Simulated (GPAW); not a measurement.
## Zr2CCl2 MXene monolayer: simulated STM images

Aim: Tersoff-Hamann images of Zr2CCl2 MXene monolayer at several biases.

Main program and level: GPAW 26.7.0; GPAW, PAW setups; layer in a repeated cell with vacuum, relaxation of atoms and in-plane cell, in the first sound run; inputs show where later runs differ.

## 1. The starting structure

The cell holds 5 atoms: 2 Cl, 2 Zr and 1 C. Its edges and angles: a = 3.289 Å, b = 3.289 Å, c = 22.133 Å, α = 90.0°, β = 90.0°, γ = 120.0°. Vacuum lies along c.

## 2. Relaxation

The atoms are relaxed first, since the surface dipole, and with it the work function, follows the positions of the outer layers.

Input file run.py:

```python
import json
import numpy as np
from ase import Atoms
from ase.filters import FrechetCellFilter
from ase.optimize import BFGS
from gpaw import GPAW, PW

slab = Atoms(
    ['Cl', 'Zr', 'C', 'Zr', 'Cl'],
    positions=[
        [-0.00000, 1.89891, 8.00000],
        [1.64450, 0.94945, 9.76867],
        [0.00000, 0.00000, 11.06642],
        [-0.00000, 1.89891, 12.36417],
        [1.64450, 0.94945, 14.13284]],
    cell=[[3.289, 0.0, 0.0], [-1.6445, 2.84836, 0.0], [0.0, 0.0, 22.1328]],
    pbc=[True, True, True])

slab.calc = GPAW(mode=PW(600), xc='PBE', kpts={'size': (12, 12, 1), 'gamma': True},
                 occupations={'name': 'fermi-dirac', 'width': 0.05}, nbands='160%',
                 convergence={'density': 1e-05}, maxiter=200,
                 symmetry={'tolerance': 1e-3}, txt='slab.txt')
result = {}
# The in-plane cell is free; stress needs a cell that repeats along all three vectors
path = []
opt = BFGS(FrechetCellFilter(slab, mask=[1, 1, 0, 0, 0, 1]), maxstep=0.2)
opt.attach(lambda: path.append((slab.get_potential_energy(), slab.positions.tolist(), slab.get_forces().tolist())))
result['relaxed'] = bool(opt.run(fmax=0.02, steps=45))
result['path'] = path
result['cell'] = slab.cell.tolist()
print('in-plane lattice', slab.cell.cellpar().round(4)[[0, 1, 5]])
energy = slab.get_potential_energy()
fermi = slab.calc.get_fermi_level()
v = slab.calc.get_electrostatic_potential().mean((0, 1)) - fermi
n = slab.calc.get_pseudo_density().mean((0, 1))
L = slab.cell[2, 2]
z = np.arange(len(v)) * L / len(v)
low, high = slab.positions[:, 2].min(), slab.positions[:, 2].max()
below, above = np.interp([low - 5.8, high + 5.8], z, v)
slopes = [np.interp(x, z, np.gradient(v, z)) for x in (low - 5.8, high + 5.8)]
eps = np.array([[slab.calc.get_eigenvalues(k, s) for k in range(len(slab.calc.get_ibz_k_points()))]
                for s in range(slab.calc.get_number_of_spins())]) - fermi
top, bottom = eps[eps < 0].max(), eps[eps > 0].min()
dipole = slab.get_dipole_moment()[2]
print(f'energy {energy:.4f} eV, Fermi level {fermi:.4f} eV, dipole {dipole:.5f} e A')
print(f'potential 5.8 A off the faces, from the Fermi level: lower {below:.4f} eV, upper {above:.4f} eV')
print(f'slope of the potential there: lower {slopes[0]:.5f}, upper {slopes[1]:.5f} eV/A')
print(f'nearest levels on the mesh: {top:.4f} and {bottom:.4f} eV')
print('magnetic moment', round(slab.get_magnetic_moment(), 3))
result.update(energy=energy, fermi=fermi, dipole=dipole, below=below, above=above, slopes=slopes, edges=[top, bottom],
              z=z.tolist(), v=v.tolist(), n=n.tolist(), positions=slab.positions.tolist(),
              forces=slab.get_forces(apply_constraint=False).tolist(), moments=slab.get_magnetic_moments().tolist())
json.dump(result, open('result.json', 'w'))
```

Started as:

```
> OMP_NUM_THREADS=1 OPENBLAS_NUM_THREADS=1 python run.py
```

Output:

```text
Step          Energy          fmax
BFGS:    0      -34.952311        1.518724
BFGS:    1      -35.043057        0.952537
BFGS:    2      -35.152131        0.771498
BFGS:    3      -35.188856        0.576336
BFGS:    4      -35.223363        0.570472
BFGS:    5      -35.267863        0.485508
BFGS:    6      -35.279834        0.359982
BFGS:    7      -35.287694        0.282609
BFGS:    8      -35.296026        0.366064
BFGS:    9      -35.303223        0.260479
BFGS:   10      -35.305563        0.072040
BFGS:   11      -35.305740        0.005920
in-plane lattice [  3.4353   3.4353 120.    ]
energy -35.3012 eV, Fermi level 0.7343 eV, dipole 0.00070 e A
potential 5.8 A off the faces, from the Fermi level: lower 4.3246 eV, upper 4.3222 eV
slope of the potential there: lower 0.00053, upper 0.00054 eV/A
nearest levels on the mesh: -0.1563 and 0.0154 eV
magnetic moment 0.0
```

The job ended after 5.1 min (1 thread of AMD EPYC 9B45 (Zen 5), shared host; peak memory 0.51 GiB).

Numbers from this step:

| Property | Result |
| --- | --- |
| dipole along the normal | 7.04e-4 e·Å |
| levels nearest the Fermi level on the mesh | -0.1563, 0.01535 eV from the Fermi level |

The electrostatic potential energy of an electron (without an applied field's), less the Fermi level, planar mean oscillates, so the rows of the table below give means over windows of 1.76 Å about each position, cut where the curve ends. Its maxima inside the range that stand out by 2 % of the span (Å: eV): 8.9: -3.88, 10.6: -7.72, 11.5: -7.72, 13.3: -3.89. Its minima: 8.1: -16.6, 9.8: -19.9, 11.1: -10.7, 12.3: -19.9, 14.1: -16.6.

Electrostatic potential energy of an electron (without an applied field's), less the Fermi level, planar mean against z; means over each step:

```tsv
z (Å)	electrostatic potential energy of an electron (without an applied field's), less the Fermi level, planar mean (eV)
0.88	4.32
2.64	4.32
4.40	4.33
6.16	4.12
7.92	-6.82
9.68	-12.3
11.44	-11.4
13.20	-10.3
14.96	-0.944
16.72	4.30
18.48	4.32
20.24	4.32
22.00	4.32
```

The pseudo valence density, planar mean oscillates, so the rows of the table below give means over windows of 1.41 Å about each position, cut where the curve ends. Its maxima inside the range that stand out by 2 % of the span (Å: e/Å³): 8.4: 0.488, 9.8: 1.06, 12.3: 1.06, 13.7: 0.488. Its minima: 9.0: 0.295, 11.1: 0.496, 13.2: 0.295.

Table of pseudo valence density, planar mean by z; means over each step:

z (Å), pseudo valence density, planar mean (e/Å³) and a bar:
```
     3.52       0.00 
     4.93       0.00 
     6.34       0.02 #
     7.75       0.36 ###############
     9.16       0.52 #####################
    10.57       0.63 ##########################
    11.98       0.74 ##############################
    13.39       0.41 #################
    14.80       0.23 #########
    16.21       0.00 
    17.62       0.00
```

The relaxation lowered the energy of the cell by 0.356 eV (energies extrapolated to zero smearing; the optimiser's log prints free energies). The largest force left on a free atom is 0.0059 eV/Å.

## 3. The slab's potential

The work function is the vacuum plateau of the electrostatic potential less the Fermi level; a dipole layer lets the two faces have plateaus of their own.

This step: GPAW, PAW setups; slab in vacuum (GPAW 26.7.0).

The cell differs from the one that the last finished run ended in (c 22.133 → 21.968 Å).

Input file run.py:

```python
import json
import numpy as np
from ase import Atoms
from ase.dft.stm import STM
from gpaw import GPAW, PW

slab = Atoms(
    ['Cl', 'Zr', 'C', 'Zr', 'Cl'],
    positions=[
        [0.00000, 1.98339, 8.00000],
        [1.71766, 0.99169, 9.78917],
        [0.00000, -0.00000, 10.98407],
        [0.00000, 1.98339, 12.17897],
        [1.71766, 0.99169, 13.96814]],
    cell=[[3.43532, 0.0, 0.0], [-1.71766, 2.97508, 0.0], [0.0, 0.0, 21.9681]],
    pbc=[True, True, False])

slab.calc = GPAW(mode=PW(500), xc='PBE', kpts={'size': (12, 12, 1), 'gamma': True},
                 occupations={'name': 'fermi-dirac', 'width': 0.05}, nbands='160%',
                 convergence={'density': 1e-05}, maxiter=200,
                 poissonsolver={'dipolelayer': 'xy'},
                 symmetry={'tolerance': 1e-3}, txt='slab.txt')
result = {}
energy = slab.get_potential_energy()
fermi = slab.calc.get_fermi_level()
v = slab.calc.get_electrostatic_potential().mean((0, 1)) - fermi
n = slab.calc.get_pseudo_density().mean((0, 1))
L = slab.cell[2, 2]
z = np.arange(len(v)) * L / len(v)
low, high = slab.positions[:, 2].min(), slab.positions[:, 2].max()
below, above = np.interp([low - 5.8, high + 5.8], z, v)
slopes = [np.interp(x, z, np.gradient(v, z)) for x in (low - 5.8, high + 5.8)]
eps = np.array([[slab.calc.get_eigenvalues(k, s) for k in range(len(slab.calc.get_ibz_k_points()))]
                for s in range(slab.calc.get_number_of_spins())]) - fermi
top, bottom = eps[eps < 0].max(), eps[eps > 0].min()
dipole = slab.get_dipole_moment()[2]
print(f'energy {energy:.4f} eV, Fermi level {fermi:.4f} eV, dipole {dipole:.5f} e A')
print(f'potential 5.8 A off the faces, from the Fermi level: lower {below:.4f} eV, upper {above:.4f} eV')
print(f'slope of the potential there: lower {slopes[0]:.5f}, upper {slopes[1]:.5f} eV/A')
print(f'nearest levels on the mesh: {top:.4f} and {bottom:.4f} eV')
print('magnetic moment', round(slab.get_magnetic_moment(), 3))
result.update(energy=energy, fermi=fermi, dipole=dipole, below=below, above=above, slopes=slopes, edges=[top, bottom],
              z=z.tolist(), v=v.tolist(), n=n.tolist(), positions=slab.positions.tolist(),
              forces=slab.get_forces(apply_constraint=False).tolist(), moments=slab.get_magnetic_moments().tolist())

# Images need the states of the whole zone, up to time reversal
slab.calc = slab.calc.fixed_density(symmetry={'point_group': False}, txt='states.txt', nbands='250%',
                                    convergence={'bands': 'CBM+1.3'})
stm = STM(slab)
result['stm'] = []
for bias in [-1.0, 1.0]:
    height = high + 3.0
    current = stm.get_averaged_current(bias, height)
    x, y, h = stm.scan(bias, current)
    i, f = divmod(height / L * stm.ldos.shape[2], 1)
    I = abs((1 - f) * stm.ldos[:, :, int(i)] + f * stm.ldos[:, :, int(i) + 1])
    print(f'bias {bias} V: mean current at 3.0 A {current:.4e}, corrugation {np.ptp(h):.4f} A')
    result['stm'].append(dict(bias=bias, current=current, h=(h - high).tolist(), I=I.tolist()))
json.dump(result, open('result.json', 'w'))
```

Output:

```text
energy -35.2511 eV, Fermi level 0.7712 eV, dipole 0.00070 e A
potential 5.8 A off the faces, from the Fermi level: lower 4.3307 eV, upper 4.3188 eV
slope of the potential there: lower -0.00005, upper 0.00006 eV/A
nearest levels on the mesh: -0.1562 and 0.0152 eV
magnetic moment 0.0
bias -1.0 V: mean current at 3.0 A 5.2063e-06, corrugation 0.4016 A
bias 1.0 V: mean current at 3.0 A 1.5004e-05, corrugation 0.2485 A
```

Run time: 2.2 min. Hardware: 1 thread; peak memory 0.81 GiB.

This step gave:

| Quantity | Value |
| --- | --- |
| dipole along the normal | 7.00e-4 e·Å |
| levels nearest the Fermi level on the mesh | -0.1562, 0.01524 eV from the Fermi level |
| upper work function | 4.319 eV |
| lower work function | 4.331 eV |
| corrugation -1 | 0.4016 Å |
| corrugation 1 | 0.2485 Å |

Table of electrostatic potential energy of an electron (without an applied field's), less the Fermi level, planar mean by z:

```tsv
z (Å)	electrostatic potential energy of an electron (without an applied field's), less the Fermi level, planar mean (eV)
0.0	4.32
0.5	4.33
1.0	4.33
1.5	4.33
2.0	4.33
2.5	4.33
3.0	4.33
3.5	4.33
4.0	4.33
4.5	4.33
5.0	4.33
5.5	4.32
6.0	4.28
6.5	4.07
7.0	2.86
7.5	-3.45
8.0	-16.4
8.5	-6.00
9.0	-5.47
9.5	-16.2
10.0	-17.6
10.5	-8.02
11.0	-10.6
11.5	-8.29
12.0	-18.2
12.5	-15.4
13.0	-5.06
13.5	-6.63
14.0	-16.4
14.5	-2.76
15.0	3.01
15.5	4.08
16.0	4.27
16.5	4.31
17.0	4.32
17.5	4.32
18.0	4.32
18.5	4.32
19.0	4.32
19.5	4.32
20.0	4.32
20.5	4.32
21.0	4.32
21.5	4.32
```

The pseudo valence density, planar mean oscillates, so the rows of the table below give means over windows of 1.65 Å about each position, cut where the curve ends. Its maxima inside the range that stand out by 2 % of the span (Å: e/Å³): 8.2: 0.491, 9.9: 1.04, 12.1: 1.04, 13.7: 0.491. Its minima: 9.0: 0.296, 11.0: 0.496, 13.0: 0.296.

Pseudo valence density, planar mean against z; means over each step:

z (Å), pseudo valence density, planar mean (e/Å³) and a bar:
```
     4.12       0.00 
     5.77       0.00 
     7.42       0.28 #############
     9.07       0.55 #########################
    10.72       0.58 ###########################
    12.37       0.66 ##############################
    14.02       0.39 ##################
    15.67       0.03 #
    17.32       0.00
```

Tip height over the top atom over a1 and a2. Sample bias -1 V, constant current at the mean current 3.0 Å over the top atom.

Values in Å, 12 rows by 16 columns, each cell a mean:
```
2.96 2.96 2.95 2.95 2.94 2.94 2.94 2.94 2.94 2.94 2.94 2.95 2.95 2.96 2.96 2.96
2.97 2.95 2.94 2.91 2.89 2.87 2.87 2.86 2.87 2.88 2.90 2.93 2.95 2.96 2.97 2.97
2.98 2.95 2.91 2.86 2.83 2.80 2.79 2.80 2.83 2.87 2.91 2.95 2.98 3.00 3.00 3.00
2.99 2.95 2.89 2.84 2.79 2.76 2.77 2.80 2.85 2.90 2.95 2.99 3.02 3.03 3.03 3.02
3.00 2.95 2.88 2.83 2.79 2.78 2.81 2.86 2.93 2.98 3.03 3.05 3.07 3.07 3.06 3.04
3.00 2.95 2.88 2.84 2.82 2.83 2.87 2.93 3.00 3.04 3.08 3.10 3.11 3.11 3.08 3.05
3.00 2.95 2.90 2.87 2.87 2.91 2.96 3.01 3.06 3.10 3.13 3.14 3.14 3.12 3.09 3.05
2.99 2.95 2.92 2.91 2.93 2.97 3.01 3.06 3.10 3.13 3.15 3.15 3.14 3.12 3.08 3.04
2.98 2.95 2.94 2.95 2.98 3.02 3.05 3.09 3.12 3.14 3.15 3.14 3.12 3.09 3.06 3.02
2.97 2.96 2.96 2.98 3.00 3.03 3.06 3.09 3.11 3.12 3.12 3.11 3.09 3.06 3.03 3.00
2.96 2.96 2.97 2.99 3.01 3.03 3.04 3.06 3.07 3.07 3.06 3.05 3.03 3.02 2.99 2.97
2.96 2.96 2.97 2.98 2.99 3.00 3.01 3.02 3.02 3.02 3.01 3.00 2.99 2.98 2.97 2.96
```
Columns: a1 from 0 to 0.944; rows upwards: a2 from 0 to 0.944.

Local density of states summed over the bias window over a1 and a2. Sample bias -1 V, constant height 3.0 Å over the top atom.

Ten even steps from '0' (3.07 × 1e-6 arbitrary) to '9' (8.18 × 1e-6 arbitrary):
```
333333333333333333
333222222222223333
332211111111223333
332110000011233343
332100000012334444
432100000123445554
432100001234566665
432100012345677765
432100123456788765
432111234578999875
432112345689999865
432223456799999765
332233467899998764
333334567899987654
333334567788776543
333344566676665443
333334455555544333
333333444444433333
```
Columns: a1 from 0 to 0.944; rows upwards: a2 from 0 to 0.944.

Tip height over the top atom over a1 and a2. Sample bias 1 V, constant current at the mean current 3.0 Å over the top atom.

Ten even steps from '_' (2.87 Å) to '@' (3.12 Å):
```
--------====================--------
------------------------------------
==------::::::....::::::------======
====--::::....__....::::--==========
====--::..________..::--====++++++++
++==--::..______..::--==++++******++
++==--..________..--==++****####****
++==--....__....--==++**##########**
++==--::....::--==++**##%%%%%%%%##**
++==--::::::--==++**##%%@@@@@@%%##**
++==--::::--==++**##%%@@@@@@@@%%##**
++==------==++**##%%@@@@@@@@@@%%##**
====----====++**##%%@@@@@@@@%%##**++
==------==++**####%%@@@@@@%%####**++
==----====++**####%%%%%%%%####**++==
------====++****##########****++====
------====++++************++++====--
------======++++++++++++++======----
```
Columns: a1 from 0 to 0.944; rows upwards: a2 from 0 to 0.944.

Local density of states summed over the bias window over a1 and a2. Sample bias 1 V, constant height 3.0 Å over the top atom.

Values in units of 1e-5 arbitrary, 12 rows by 16 columns, each cell a mean:
```
1.4 1.4 1.4 1.4 1.4 1.4 1.4 1.4 1.4 1.4 1.4 1.4 1.4 1.4 1.4 1.4
1.4 1.4 1.4 1.3 1.3 1.3 1.3 1.3 1.3 1.3 1.3 1.4 1.4 1.4 1.4 1.4
1.4 1.4 1.3 1.3 1.3 1.2 1.2 1.2 1.3 1.3 1.4 1.4 1.4 1.5 1.5 1.5
1.5 1.4 1.3 1.3 1.2 1.2 1.2 1.2 1.3 1.4 1.4 1.5 1.5 1.6 1.6 1.5
1.5 1.4 1.3 1.3 1.2 1.2 1.2 1.3 1.4 1.5 1.6 1.7 1.7 1.7 1.7 1.6
1.5 1.4 1.3 1.3 1.3 1.3 1.3 1.4 1.5 1.6 1.7 1.8 1.8 1.8 1.7 1.6
1.5 1.4 1.3 1.3 1.3 1.4 1.4 1.6 1.7 1.8 1.9 1.9 1.9 1.9 1.8 1.6
1.5 1.4 1.4 1.3 1.4 1.4 1.5 1.7 1.8 1.9 2.0 2.0 1.9 1.8 1.7 1.6
1.4 1.4 1.4 1.4 1.4 1.5 1.6 1.8 1.9 1.9 1.9 1.9 1.9 1.8 1.7 1.5
1.4 1.4 1.4 1.4 1.5 1.6 1.7 1.8 1.8 1.9 1.9 1.8 1.7 1.7 1.6 1.5
1.4 1.4 1.4 1.4 1.5 1.6 1.6 1.7 1.7 1.7 1.7 1.6 1.6 1.5 1.5 1.4
1.4 1.4 1.4 1.4 1.5 1.5 1.5 1.6 1.6 1.6 1.5 1.5 1.5 1.4 1.4 1.4
```
Columns: a1 from 0 to 0.944; rows upwards: a2 from 0 to 0.944.

The potential is flat to 5.7e-5 eV/Å where it is read, so the vacuum is wide enough.

## 4. A changed run

One more run, with changed settings.

run.py, as its differences from that of step 3:

```diff
@@ -3,4 +3,4 @@
 from ase import Atoms
-from ase.dft.stm import STM
 from gpaw import GPAW, PW
+from gpaw.external import ConstantElectricField
 
@@ -19,4 +19,5 @@
                  occupations={'name': 'fermi-dirac', 'width': 0.05}, nbands='160%',
-                 convergence={'density': 1e-05}, maxiter=200,
+                 convergence={'density': 1e-05}, maxiter=100,
                  poissonsolver={'dipolelayer': 'xy'},
+                 external=ConstantElectricField(3.0, [0, 0, 1]),
                  symmetry={'tolerance': 1e-3}, txt='slab.txt')
@@ -44,16 +45,2 @@
               forces=slab.get_forces(apply_constraint=False).tolist(), moments=slab.get_magnetic_moments().tolist())
-
-# Images need the states of the whole zone, up to time reversal
-slab.calc = slab.calc.fixed_density(symmetry={'point_group': False}, txt='states.txt', nbands='250%',
-                                    convergence={'bands': 'CBM+1.3'})
-stm = STM(slab)
-result['stm'] = []
-for bias in [-1.0, 1.0]:
-    height = high + 3.0
-    current = stm.get_averaged_current(bias, height)
-    x, y, h = stm.scan(bias, current)
-    i, f = divmod(height / L * stm.ldos.shape[2], 1)
-    I = abs((1 - f) * stm.ldos[:, :, int(i)] + f * stm.ldos[:, :, int(i) + 1])
-    print(f'bias {bias} V: mean current at 3.0 A {current:.4e}, corrugation {np.ptp(h):.4f} A')
-    result['stm'].append(dict(bias=bias, current=current, h=(h - high).tolist(), I=I.tolist()))
 json.dump(result, open('result.json', 'w'))
```

Output:

```text
energy -37.9980 eV, Fermi level -2.6267 eV, dipole 2.06467 e A
potential 5.8 A off the faces, from the Fermi level: lower 28.6033 eV, upper -5.8894 eV
slope of the potential there: lower -2.08753, upper 0.05310 eV/A
nearest levels on the mesh: -0.0092 and 0.1046 eV
magnetic moment 0.0
```

Run time: 3.2 min. Hardware: 1 thread; peak memory 0.62 GiB.

The run finished. A setting was moved off its sound value on purpose, so it serves as a test and not as the result.

The fault put into the input: a field far too strong (field = 3.0).

The two runs compared:

```tsv
quantity	this run	sound run	difference
dipole along the normal (e·Å)	2.0647	6.997e-4	2.06
```

The two runs differ clearly in the dipole along the normal: 2.06 e·Å against 7.0e-4 e·Å.

## 5. Summary of results

| Property | Result |
| --- | --- |
| work function, upper and lower face | 4.319 and 4.331 eV |
| dipole along the normal | 7.0e-4 e Å |
| corrugation at -1 V | 0.402 Å |
| corrugation at 1 V | 0.249 Å |

What this shows: The corrugation at constant current is largest at -1 V, where the tip height varies by 0.40 Å over the cell. Negative sample bias images filled states, positive bias empty ones. The images are of Tersoff-Hamann type: an s-wave tip, no tip-sample forces, heights closer than in a microscope. The starting lattice was a guess from atomic radii; the relaxation moved it by 4 %. The small printed dipole stands for a step of -12 meV from the lower to the upper face, and the probes find -12 meV; values this small are near the numerical noise of both. The layer's cell and atoms come from the relaxation; spin-orbit coupling and temperature are left out.

[Logs are printed without paths, hosts, clocks, repeated set-up lines and the standing remarks that a program may print on its own settings, such as how far it seeks lower states.]

[Hosts, paths, dates, database ids (printed as entryN), source tags and the programs' standing remarks are cut or masked in the printed files.]
